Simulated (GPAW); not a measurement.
Entries from a set of simulations; values are calculated unless marked as measured.

```
! title: 2H-TiCl2 monolayer: simulated STM images
! method: GPAW, PAW setups; slab in vacuum (and 1 further level or step)
! program: GPAW 26.7.0
! settings of one run: mode pw, cutoff 400 eV, PBE, k mesh (9, 9), fermi-dirac smearing, smearing width 0.05 eV, nbands 160, dipole on, probe 6.8 Å, height 3.5 Å, vac 9 Å, STM (-1.5, 2) V
! cost: 3 runs, 4.8 min in all on 1 thread of Arm Neoverse V2, shared host (the runs of this entry)
! notes: This run has no spin polarisation, although Ti can carry a moment. The images are of Tersoff-Hamann type: an s-wave tip, no tip-sample forces, heights closer than in a microscope. The layer’s cell and atoms come from the relaxation; spin-orbit coupling and temperature are left out.
! work function, upper and lower face (Fermi level placed in the gap by the smearing): 3.836 and 3.828 eV
! ionisation energy from the upper face (highest filled level on the mesh): 4.25 eV
! electron affinity from the upper face (lowest empty Kohn-Sham level on the mesh): 3.33 eV
! dipole along the normal: -4.1e-4 e Å
! corrugation at -1.5 V: 0.180 Å
! corrugation at 2 V: 0.0629 Å
CELL_PARAMETERS angstrom
3.27236 0.00000 0.00000
-1.63618 2.83395 0.00000
0.00000 0.00000 21.17230
ATOMIC_POSITIONS crystal
Cl 0.33333 0.66667 0.42508
Ti 0.00000 0.00000 0.50000
Cl 0.33333 0.66667 0.57491
```

[Logs are printed without paths, hosts, clocks, repeated set-up lines and the standing remarks that a program may print on its own settings, such as how far it seeks lower states.]

[Hosts, paths, dates, database ids (printed as entryN), source tags and the programs' standing remarks are cut or masked in the printed files.]
